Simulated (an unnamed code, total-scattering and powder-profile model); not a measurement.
**What does this PDF say?**

The sample is crystalline AlCuSeO. Simulated PDF in the usual small-box form: Gaussian pair peaks weighted by bi bj/⟨b⟩² (atomic numbers for X-rays), the baseline −4πρ₀r, resolution damping and a Fourier cut at Qmax. Settings: X-ray weights (bi = Z), Uiso Se 0.0044, Cu 0.0049, Al 0.0067, O 0.0062 Å², Qmax 20 Å⁻¹, Qdamp 0.04 Å⁻¹, Qbroad 0 Å⁻¹, δ₂ 2.5 Å², r up to 10.0 Å.

```text
 0.90  -0.58   1.00  -0.52   1.10  -0.72   1.20  -0.79
 1.30  -0.67   1.40  -0.92   1.50  -1.06   1.60  -0.59
 1.70  -0.37   1.80  -0.65   1.90  -1.01   2.00  -1.52
 2.10  -1.08   2.20   1.43   2.30   3.39   2.40   2.16
 2.50  -0.04   2.60  -0.78   2.70  -1.26   2.80  -1.97
 2.90  -1.65   3.00  -0.81   3.10  -0.50   3.20  -0.21
 3.30   0.22   3.40   0.44   3.50   0.74   3.60   0.73
 3.70  -0.43   3.80  -1.64   3.90  -0.96   4.00   1.36
 4.10   2.75   4.20   1.56   4.30  -0.48   4.40  -0.92
 4.50  -0.62   4.60  -1.16   4.70  -1.02   4.80   0.73
 4.90   1.94   5.00   1.56   5.10   0.49   5.20  -0.87
 5.30  -1.54   5.40  -0.97   5.50  -1.29   5.60  -2.68
 5.70  -1.59   5.80   1.28   5.90   1.38   6.00  -0.75
 6.10  -1.76   6.20  -1.76   6.30  -0.26   6.40   3.91
 6.50   6.54   6.60   3.78   6.70  -0.02   6.80  -0.40
 6.90   0.01   7.00  -0.92   7.10  -0.89   7.20   0.34
 7.30   0.09   7.40  -1.75   7.50  -2.57   7.60  -1.48
 7.70  -0.05   7.80   0.71   7.90   1.38   8.00   1.77
 8.10   0.96   8.20   0.01   8.30   0.43   8.40   0.69
 8.50  -0.76   8.60  -1.91   8.70  -1.20   8.80  -0.33
 8.90  -0.51   9.00  -0.79   9.10  -0.63   9.20  -0.48
 9.30  -0.56   9.40  -0.85   9.50  -1.19   9.60  -1.26
 9.70  -1.01   9.80  -0.39   9.90   0.73  10.00   2.02
```
(pairs of r in Å and G in Å⁻²)

**Question.** Assign the peaks at low r and give the coordination.

| maximum (Å) | G (Å⁻²) | heaviest pairs near it |
| --- | --- | --- |
| 1.69 | -0.4 | Al–O 1.717 Å, 2 per Al on average |
| 2.31 | 3.4 | Se–Cu 2.292 Å, 2 per Se on average |
| 3.55 | 0.9 | Se–Se 3.624 Å, 2 per Se on average; Cu–Al 3.481 Å, 2 per Cu on average; Se–O 3.595 Å, 2 per Se on average |
| 4.10 | 2.7 | Se–Cu 4.068 Å, 2 per Se on average; Cu–Al 4.157 to 4.216 Å, 6 per Cu on average; Se–Al 4.050 Å, 2 per Se on average |

Weights bi bj/⟨b⟩² an atom pair: Se–Se 2.62, Se–Cu 2.24, Se–Al 1.00, Se–O 0.62, Cu–Cu 1.91, Cu–Al 0.85, Cu–O 0.53, Al–Al 0.38, Al–O 0.24, O–O 0.15.

Further pairs under 3.3 Å, not among the heaviest above: Se–Al 2.490 Å, 2 per Se; O–O 3.003 Å, 2 per O; Cu–Cu 3.112 Å, 2 per Cu; Al–Al 3.189 Å, 2 per Al.

Some elements scatter nearly alike (Se and Cu), so their split among the neighbours comes from the model, not from G(r).

Below the shortest distance G follows −4πρ₀r with ρ₀ = 0.0487 Å⁻³, a slope of -0.612 Å⁻³. The cut at Qmax adds ripples of period 2π/Qmax = 0.31 Å.

The structure:

Space group I2_12_12_1 (no. 24), a = 5.4408 Å, b = 5.9414 Å, c = 10.1584 Å.

```csv
site,atom,x,y,z
4a,Se,0.1908,0,3/4
4c,Cu,1/2,1/4,0.7044
4c,Al,0,3/4,0.5819
4b,O,3/4,0.1429,0
```

A made-up structure: cell and coordinates come from a PBE relaxation of a made-up starting structure.

Measured cost: 15 min on 4 threads of Arm Neoverse V2, shared host (unnamed code, cell relaxation, PBE, spin-polarised, AlCuSeO, 8 atoms, k-mesh 8×8×8, cutoff 420 eV).

[Logs are printed without paths, hosts, clocks, repeated set-up lines and the standing remarks that a program may print on its own settings, such as how far it seeks lower states.]

[A formula made up here can match a known compound.]
